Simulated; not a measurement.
**Te2W monolayer (1T): modes against uniaxial strain along the armchair direction, normal to a, with the width clamped**

Wanted: the shifts of the zone-centre modes of Te2W monolayer (1T) with strain.

Program: an electronic-structure code. Level of theory: DFT LDA, scalar-relativistic, plane waves, PAW; PAW set soft_1. Results are calculated unless marked as measured.

## Step 1: Set-up

The cell holds 3 atoms: 1 W and 2 Te. Its edges and angles: a = 3.530 Å, b = 3.530 Å, c = 30.424 Å, α = 90.0°, β = 90.0°, γ = 120.0°. Vacuum lies along c. The height across the vacuum is the one that the program set for its solve, not the one typed.

## Step 2: A rough relaxation first

The start is far from rest, so a relaxation with loose tolerances brings it close first. The program lengthens the typed cell of 20.0 Å along the normal to 30.4 Å, as its cut-off of the electrostatics needs, and moves no atom.

File input.yaml:

```yaml
crystal:
  lattice:
    - [3.53, 0.0, 0.0]
    - [-1.765, 3.05707, 0.0]
    - [0.0, 0.0, 20.0]
  atoms:
    - { symbol: W, position: [0.0, 0.0, 0.5] }
    - { symbol: Te, position: [0.333333, 0.666667, 0.5828] }
    - { symbol: Te, position: [0.666667, 0.333333, 0.4172] }
  periodic: [true, true, false]
kpoints:
  mp_grid: { grid: [6, 6, 1] }
hamiltonian:
  xc: lda
  pseudopotentials: { kind: paw, paw: { folder: soft_1 }, xc_functional: pbe }
scf:
  occupations: { method: gaussian, width: 0.1 }
output:
  forces: true
  stress: true
  eigenvalues: true
relax:
  adjacent_minimum: "off"
  f_tol: 0.05
  max_steps: 80
  cell: { stress_2d_tol: 0.02 }
```

Run with:

```
dft run input.yaml --threads 4 --pin off --max-ram 16384MiB --backend cpu --events-out ev --progress --plain --runs-dir out
```

Numbers of over 12 decimals in the logs are rounded to 6 here.

The log of the run:

```text
[...]
F+E_penalty+E_count = -23784.82160765 eV   max|allowed force component| = 8.976e-4 eV/Å   (the final SCF, on the basis selected at the relaxed cell)
  cell:  # Å, volume = 307.5658 Å³
    - [3.416611, 0.0, 0]
    - [-1.708305, 2.958872, 0]
    - [0, 0, 30.424]
  atoms:
    - { symbol: W, position: [0, 0, 0.328688] }
    - { symbol: Te, position: [0.333333, 0.666667, 0.389699] }
    - { symbol: Te, position: [0.666667, 0.333333, 0.267677] }
[key lines of the parts left out:]
SCF converged after 7 iterations
Free energy (F): -23784.821608 eV
Fermi energy:    -4.097239 eV
P = ½ c Tr σ = -0.0132 N/m
```

Run time: 7.3 s. Hardware: 4 threads of Arm Neoverse V2, shared host; peak memory 0.56 GiB.

The steps of the relaxation:

```tsv
step	energy less that of the first step (eV)	largest force component (eV/Å)	volume (Å³)
1	0.0000	2.0110	328.32
2	-0.2289	0.6631	329.89
3	-0.3343	0.1841	311.19
4	-0.3393	0.0223	306.95
5	-0.3393	0.0006	307.57
6*	-0.3378	0.0009	307.57
```

Relaxation steps marked * repeat the geometry before them on a plane-wave basis chosen anew for their cell, so energy and pressure can jump there.

The run keeps the 12 symmetry operations that it works with, so distortions that break them were not tested.

```tsv
cell as run	before	after	change
a (Å)	3.530	3.417	-3.2 %
b (Å)	3.530	3.417	-3.2 %
```

The atoms that moved most (Å, along periodic axes as changes of fractional coordinates times the final cell, across vacuum about the mean position):

```tsv
atom	dx	dy	dz	length
Te3	0.000	0.000	-0.200	0.200
Te2	0.000	0.000	0.200	0.200
```

The relaxed structure:

```cif
data_structure
_symmetry_space_group_name_H-M 'P 1'
_symmetry_Int_Tables_number 1
_cell_length_a 3.4166
_cell_length_b 3.4166
_cell_length_c 30.4240
_cell_angle_alpha 90.000
_cell_angle_beta 90.000
_cell_angle_gamma 120.000
_cell_volume 307.57
loop_
_atom_site_label
_atom_site_type_symbol
_atom_site_fract_x
_atom_site_fract_y
_atom_site_fract_z
_atom_site_occupancy
W1 W 0.00000 0.00000 0.32869 1
Te2 Te 0.33333 0.66667 0.38970 1
Te3 Te 0.66667 0.33333 0.26768 1
```

Numbers from this step:

* gap on the k-mesh: 0 eV
* area per atom: 3.37 Å²

The relaxation ends with a largest force component of 9.0e-4 eV/Å.

## Step 3: Bringing the structure to rest

The cell and atoms are relaxed, since residual forces and stress would shift the frequencies.

File input.yaml:

```yaml
crystal:
  lattice:
    - [3.4166109534, 0.0, 0.0]
    - [-1.7083054767, 2.9588718805, 0.0]
    - [0.0, 0.0, 30.424]
  atoms:
    - { symbol: W, position: [0.0, 0.0, 0.328687878] }
    - { symbol: Te, position: [0.3333333333, 0.6666666667, 0.3896989849] }
    - { symbol: Te, position: [0.6666666667, 0.3333333333, 0.2676767711] }
  periodic: [true, true, false]
kpoints:
  mp_grid: { grid: [15, 15, 1] }
hamiltonian:
  xc: lda
  pseudopotentials: { kind: paw, paw: { folder: soft_1 }, xc_functional: pbe }
scf:
  occupations: { method: gaussian, width: 0.1 }
output:
  forces: true
  stress: true
  eigenvalues: true
  write_density: true
  write_potential: true
  elf: true
  volumetric_format: npy
relax:
  adjacent_minimum: "off"
  f_tol: 0.005
  max_steps: 80
  cell: { stress_2d_tol: 0.02 }
```

The log of the run:

```text
[...]
Crystal: 3 atoms, lattice volume = 307.566 Å³
Basis set: ecut = 420 eV, 5981 PW (Γ)
Bands: 28, of which v1, the nominal top of the filled ones, is band 23 counted from 1 (22 counted from 0)
Symmetry: 12 space group operations
[...]
k-points: 27 of 225
[...]
SCF iter   1: F=—  HF=-23785.402847 eV  |F-HF|=—  |Δ(HF+E_count)|=         —  Δρ=1.50e-2  dr2=3.61e0  ethr=3.10e-3  ⟨swp⟩=16.9  Hψ=6096  notcnv=0
[...]
SCF iter   8: F=-23784.811543 eV  HF=-23784.811543 eV  |F-HF|=3.85e-9  |Δ(HF+E_count)|=   7.26e-8  Δρ=1.96e-6  dr2=1.18e-8  ethr=2.17e-10  ⟨swp⟩=23.3  Hψ=9529  notcnv=0
SCF 1 converged in 8 iterations: F = -23784.811543 eV  dr2 = 1.18e-8
[...]
relax step   1: F+E_penalty+E_count = -23784.81154330 eV  Δ(F+E_penalty+E_count) = +0.000e0 eV  max|allowed force component| = 6.938e-4 eV/Å  Δτ_max = 0.0000 Å  P = -0.061 N/m  Ω = 307.566 Å³  fix = [c, alpha, beta]  reactions: c -0.000 N/m  (8 SCF iters, dr2 threshold 1.00e-7 eV, accepted)
Crystal: 3 atoms, lattice volume = 307.126 Å³
[...]
SCF iter   6: F=-23784.811600 eV  HF=-23784.811600 eV  |F-HF|=8.37e-11  |Δ(HF+E_count)|=  6.91e-11  Δρ=7.55e-8  dr2=3.18e-11  ethr=2.57e-12  ⟨swp⟩=9.8  Hψ=5532  notcnv=0
SCF 2 converged in 6 iterations: F = -23784.811600 eV  dr2 = 3.18e-11
relax step   2: F+E_penalty+E_count = -23784.81159977 eV  Δ(F+E_penalty+E_count) = -5.647e-5 eV  max|allowed force component| = 1.619e-3 eV/Å  Δτ_max = 0.0010 Å  P = +0.018 N/m  Ω = 307.126 Å³  energy of the carried Pulay correction = +3.620e-5 eV  fix = [c, alpha, beta]  reactions: c +0.000 N/m  (6 SCF iters, dr2 threshold 4.97e-9 eV, accepted)
[...]
SCF iter   1: F=—  HF=-23784.811575 eV  |F-HF|=—  |Δ(HF+E_count)|=         —  Δρ=1.11e-6  dr2=1.44e-9  ethr=8.13e-8  ⟨swp⟩=6.9  Hψ=9502  notcnv=0
eigensolver tolerance schedule: the retry pair's looser diagonalisation over-reported the residual by 25884.99 of it (diagonalisation noise at 2.11 of the residual, at the tolerance the schedule requests for it); recorded, not acted on — ethr = c·dr2/N_el stays at c = 1.0e-1
SCF iter   2: F=—  HF=-23784.811566 eV  |F-HF|=—  |Δ(HF+E_count)|=   9.73e-6  Δρ=8.40e-7  dr2=3.05e-9  ethr=3.14e-12  ⟨swp⟩=7.0  Hψ=3250  notcnv=0
[...]
SCF iter   7: F=-23784.811566 eV  HF=-23784.811566 eV  |F-HF|=4.37e-11  |Δ(HF+E_count)|=  1.82e-11  Δρ=4.91e-9  dr2=2.78e-13  ethr=1.00e-12  ⟨swp⟩=7.0  Hψ=3317  notcnv=0
SCF 3 converged in 7 iterations: F = -23784.811566 eV  dr2 = 2.78e-13
relax step   3: F+E_penalty+E_count = -23784.81156574 eV  Δ(F+E_penalty+E_count) = +3.403e-5 eV  max|allowed force component| = 1.631e-3 eV/Å  Δτ_max = 0.0000 Å  P = +0.018 N/m  Ω = 307.126 Å³  fix = [c, alpha, beta]  reactions: c +0.000 N/m  stress off target by 1.84e-2 N/m on what of the cell is left free  SCF on the basis re-selected at this cell (its energy is not comparable with the rows above)  (7 SCF iters)
[...]
WARN: The output density's exchange-correlation potential varies sharply where the density is thin. Do not read a vacuum level from v_tot or v_xc, or from such a field of the output density. On a cell that repeats whose density bears no net charge and no dipole along the vacuum's axis use v_es (v_loc + v_h of the components); under efield.dipole_correction with no amplitude use v_es + v_field, which holds any externa [...]
SCF converged after 7 iterations
Free energy (F): -23784.811566 eV
[...]
Internal energy: -23784.809081 eV  (E = F + TS)
E sigma→0 (E₀):  -23784.810323 eV
Entropy (-TS):   -0.002485 eV (-0.828 meV/atom)
Fermi energy:    -4.253216 eV
[...]
--- Forces (eV/Å), atoms counted from 1 ---
  atom   1  W      0.00000000     0.00000000     0.00000000
  atom   2  Te     0.00000000     0.00000000     0.00163070
  atom   3  Te    -0.00000000     0.00000000    -0.00163070
  max |Σ_I F_I| component: 0.00e0 eV/Å
--- 2D stress c σ (N/m, compression-positive) ---
        0.018374       0.000000       0.000000
        0.000000       0.018374       0.000000
        0.000000       0.000000       0.000000
  P = ½ c Tr σ = 0.0184 N/m
--- Band table (eV; the first three rows and the last of 27) ---
  k-point 0: bands = [... 19 lower, -6.8537, -5.8462, -4.8999, -4.8999, -2.6950, -2.6950, -0.9052 (-0.9062°), -0.5682, ... 1 higher]
  k-point 1: bands = [... 19 lower, -6.7289, -5.8468, -5.0634, -5.0147, -3.0148, -2.6449, -0.7867 (-0.7877°), -0.7612, ... 1 higher]
  k-point 2: bands = [... 19 lower, -6.6562, -6.0059, -5.4701, -5.2559, -3.4980, -2.5947, -1.6070 (-1.6070°), -0.5859, ... 1 higher]
  k-point 26: bands = [... 19 lower, -8.4155, -7.6475, -7.6475, -4.0497, -4.0497, -3.4514, -1.3546, -1.3546, ... 1 higher]
  ° read free of the cell's end (the report's vacuum.weakly_bound_levels)
--- Relaxed structure (2 steps of the walk, 2 accepted, 1 SCFs on fresh bases) ---
[...]
cell:  # Å, volume = 307.1264 Å³
    - [3.414170, 0.0, 0]
    - [-1.707085, 2.956758, 0]
    - [0, 0, 30.424]
  atoms:
    - { symbol: W, position: [0, 0, 0.328688] }
    - { symbol: Te, position: [0.333333, 0.666667, 0.389732] }
    - { symbol: Te, position: [0.666667, 0.333333, 0.267644] }
```

Elapsed: 13 s, on 4 threads; peak memory 0.68 GiB; 50 s of CPU time.

Little changed from the start: no atom moved by 0.005 Å and no cell edge by 0.1 %.

Numbers from this step:

* area per atom: 3.365 Å²

ELF in the ac plane at fractional y = 0.333, with atoms of Te within 0.2 Å of it. It is the smooth field of the valence electrons, not physical close to the nuclei.

Ten even steps from '0' (0.00) to '9' (0.73), each cell a mean:
```
00000000000000
00000000000000
00000000000000
00000000000000
00000000000000
00000000000000
00000000000000
00000000000000
00000000000000
00000000000000
00000000000000
00000000000000
00000000000000
67776531000124
77777763101246
44444443212234
43334455555555
75346763111256
52114799999998
00000123444321
00000000000000
00000000000000
00000000000000
00000000000000
```
Columns run along a (3.4 Å), rows up along c (30.4 Å). Atoms in or near the plane, at fractional coordinates: Te at (0.67, 0.27).

Electrostatic potential energy in the ac plane at fractional y = 0.333, with atoms of Te within 0.2 Å of it. With pseudopotentials it is smooth inside the atoms' cores, unlike the true potential.

Ten even steps from '0' (-19 eV) to '9' (0 eV), each cell a mean:
```
99999999999999
99999999999999
99999999999999
99999999999999
99999999999999
99999999999999
99999999999999
99999999999999
99999999999999
99999999999999
99999999999999
99999999999999
99999999999999
88888999999999
42113578888876
53334678999887
54345555444455
57886200465200
89999876555567
99999999999999
99999999999999
99999999999999
99999999999999
99999999999999
```
Columns run along a (3.4 Å; values clipped at the 3rd and 97th percentile), rows up along c (30.4 Å). Atoms in or near the plane, at fractional coordinates: Te at (0.67, 0.27).

Valence density in the ac plane at fractional y = 0.333, with atoms of Te within 0.2 Å of it. It is the smooth field of the valence electrons, not physical close to the nuclei.

Values in e/Å³, 24 rows by 14 columns, each cell a mean:
```
 0  0  0  0  0  0  0  0  0  0  0  0  0  0
 0  0  0  0  0  0  0  0  0  0  0  0  0  0
 0  0  0  0  0  0  0  0  0  0  0  0  0  0
 0  0  0  0  0  0  0  0  0  0  0  0  0  0
 0  0  0  0  0  0  0  0  0  0  0  0  0  0
 0  0  0  0  0  0  0  0  0  0  0  0  0  0
 0  0  0  0  0  0  0  0  0  0  0  0  0  0
 0  0  0  0  0  0  0  0  0  0  0  0  0  0
 0  0  0  0  0  0  0  0  0  0  0  0  0  0
 0  0  0  0  0  0  0  0  0  0  0  0  0  0
 0  0  0  0  0  0  0  0  0  0  0  0  0  0
 0  0  0  0  0  0  0  0  0  0  0  0  0  0
 0  0  0  0  0  0  0  0  0  0  0  0  0  0
 0  0  0  0  0  0  0  0  0  0  0  0  0  0
 0  0  1  1  0  0  0  0  0  0  0  0  0  0
 0  0  1  0  0  0  0  0  0  0  0  0  0  0
 0  0  0  0  0  0  0  0  1  1  1  0  0  0
 0  0  0  0  0  0  1  4  8 11 10  5  2  1
 0  0  0  0  0  0  0  0  0  1  1  0  0  0
 0  0  0  0  0  0  0  0  0  0  0  0  0  0
 0  0  0  0  0  0  0  0  0  0  0  0  0  0
 0  0  0  0  0  0  0  0  0  0  0  0  0  0
 0  0  0  0  0  0  0  0  0  0  0  0  0  0
 0  0  0  0  0  0  0  0  0  0  0  0  0  0
```
Columns run along a (3.4 Å), rows up along c (30.4 Å). Atoms in or near the plane, at fractional coordinates: Te at (0.67, 0.27).

## Step 4: Tight relaxation

Phonons need small forces and stress, so the relaxation is finished with tight tolerances on 15×15×1 k points.

input.yaml, the sections that differ from step 3:

```yaml
crystal:
  lattice:
    - [3.4141695507, 0.0, 0.0]
    - [-1.7070847753, 2.9567575637, 0.0]
    - [0.0, 0.0, 30.424]
  atoms:
    - { symbol: W, position: [0.0, 0.0, 0.328687878] }
    - { symbol: Te, position: [0.3333333333, 0.6666666667, 0.3897318627] }
    - { symbol: Te, position: [0.6666666667, 0.3333333333, 0.2676438933] }
  periodic: [true, true, false]
scf:
  occupations: { method: methfessel_paxton, width: 0.2 }
relax:
  adjacent_minimum: "off"
  f_tol: 0.001
  max_steps: 60
  cell: { stress_2d_tol: 0.002 }
# kpoints, hamiltonian, output: as in step 3
```

The log of the run:

```text
[...]
Crystal: 3 atoms, lattice volume = 307.126 Å³
Basis set: ecut = 420 eV, 5981 PW (Γ)
Bands: 28, of which v1, the nominal top of the filled ones, is band 23 counted from 1 (22 counted from 0)
Symmetry: 12 space group operations
[...]
k-points: 27 of 225
[...]
° read free of the cell's end (the report's vacuum.weakly_bound_levels)
--- Relaxed structure (3 steps of the walk, 3 accepted, 1 SCFs on fresh bases) ---
[...]
cell:  # Å, volume = 307.1653 Å³
    - [3.414386, -2.8869243390118083e-11, 0]
    - [-1.707193, 2.956945, 0]
    - [0, 0, 30.424]
  atoms:
    - { symbol: W, position: [0, 0, 0.328687878] }
    - { symbol: Te, position: [0.333333, 0.666667, 0.389729] }
    - { symbol: Te, position: [0.666667, 0.333333, 0.267647] }
[key lines of the parts left out:]
SCF converged after 8 iterations
Free energy (F): -23784.808285 eV
Fermi energy:    -4.238896 eV
P = ½ c Tr σ = 0.0001 N/m
```

Run time: 17 s. Hardware: 4 threads; peak memory 0.68 GiB; 64 s of CPU time.

Little changed from the start: no atom moved by 0.005 Å and no cell edge by 0.1 %.

ELF in the ac plane at fractional y = 0.000, with atoms of W within 0.2 Å of it. It is the smooth field of the valence electrons, not physical close to the nuclei.

Ten even steps from '0' (0.00) to '9' (0.61), each cell a mean:
```
00000000000000
00000000000000
00000000000000
00000000000000
00000000000000
00000000000000
00000000000000
00000000000000
00000000000000
00000000000000
00000000000000
00000000000000
00000011100000
00125799974210
23578888898643
67765677765677
67865577655787
23578888888743
00136899985210
00000011100000
00000000000000
00000000000000
00000000000000
00000000000000
```
Columns run along a (3.4 Å), rows up along c (30.4 Å). Atoms in or near the plane, at fractional coordinates: W at (0.00, 0.33).

Electrostatic potential energy in the ac plane at fractional y = 0.000, with atoms of W within 0.2 Å of it. With pseudopotentials it is smooth inside the atoms' cores, unlike the true potential.

Ten even steps from '_' (-20 eV) to '@' (0 eV), each cell a mean:
```
@@@@@@@@@@@@@@@@@@@@@@@@@@@@
@@@@@@@@@@@@@@@@@@@@@@@@@@@@
@@@@@@@@@@@@@@@@@@@@@@@@@@@@
@@@@@@@@@@@@@@@@@@@@@@@@@@@@
@@@@@@@@@@@@@@@@@@@@@@@@@@@@
@@@@@@@@@@@@@@@@@@@@@@@@@@@@
@@@@@@@@@@@@@@@@@@@@@@@@@@@@
@@@@@@@@@@@@@@@@@@@@@@@@@@@@
@@@@@@@@@@@@@@@@@@@@@@@@@@@@
@@@@@@@@@@@@@@@@@@@@@@@@@@@@
@@@@@@@@@@@@@@@@@@@@@@@@@@@@
@@@@@@@@@@@@@@@@@@@@@@@@@@@@
@@@@@@@@@@@@@@@@@@@@@@@@@@@@
@@@@@@@@@@%%%%%%%%%%@@@@@@@@
%%%%%%##**==::..::==**##%%%%
____..::==**######**--....__
______..==**######**--..____
%%%%%%##**==::..::==**##%%%%
@@@@@@@@@@%%%%%%%%%%@@@@@@@@
@@@@@@@@@@@@@@@@@@@@@@@@@@@@
@@@@@@@@@@@@@@@@@@@@@@@@@@@@
@@@@@@@@@@@@@@@@@@@@@@@@@@@@
@@@@@@@@@@@@@@@@@@@@@@@@@@@@
@@@@@@@@@@@@@@@@@@@@@@@@@@@@
```
Columns run along a (3.4 Å; values clipped at the 3rd and 97th percentile), rows up along c (30.4 Å). Atoms in or near the plane, at fractional coordinates: W at (0.00, 0.33).

Valence density in the ac plane at fractional y = 0.000, with atoms of W within 0.2 Å of it. It is the smooth field of the valence electrons, not physical close to the nuclei.

Ten steps, logarithmic in the rise over the least value, from '_' (0.0 e/Å³) to '@' (3.3 e/Å³), each cell a mean:
```
____________________________
____________________________
____________________________
____________________________
____________________________
____________________________
____________________________
____________________________
____________________________
____________________________
____________________________
____________________________
____________________________
........::::----::::::......
----====++++++++++++====----
@@@@%%##++++======++**##@@@@
@@@@@@##++++======++**%%@@@@
----====++++++**++++++====--
......::::--------::::::....
____________________________
____________________________
____________________________
____________________________
____________________________
```
Columns run along a (3.4 Å), rows up along c (30.4 Å). Atoms in or near the plane, at fractional coordinates: W at (0.00, 0.33).

The largest force component left is 0.27 meV/Å, within the tolerances set.

(Continued in part 2 of 2.)

[Logs are printed without paths, hosts, clocks, repeated set-up lines and the standing remarks that a program may print on its own settings, such as how far it seeks lower states.]

[Hosts, paths, dates, database ids (printed as entryN), source tags and the programs' standing remarks are cut or masked in the printed files.]
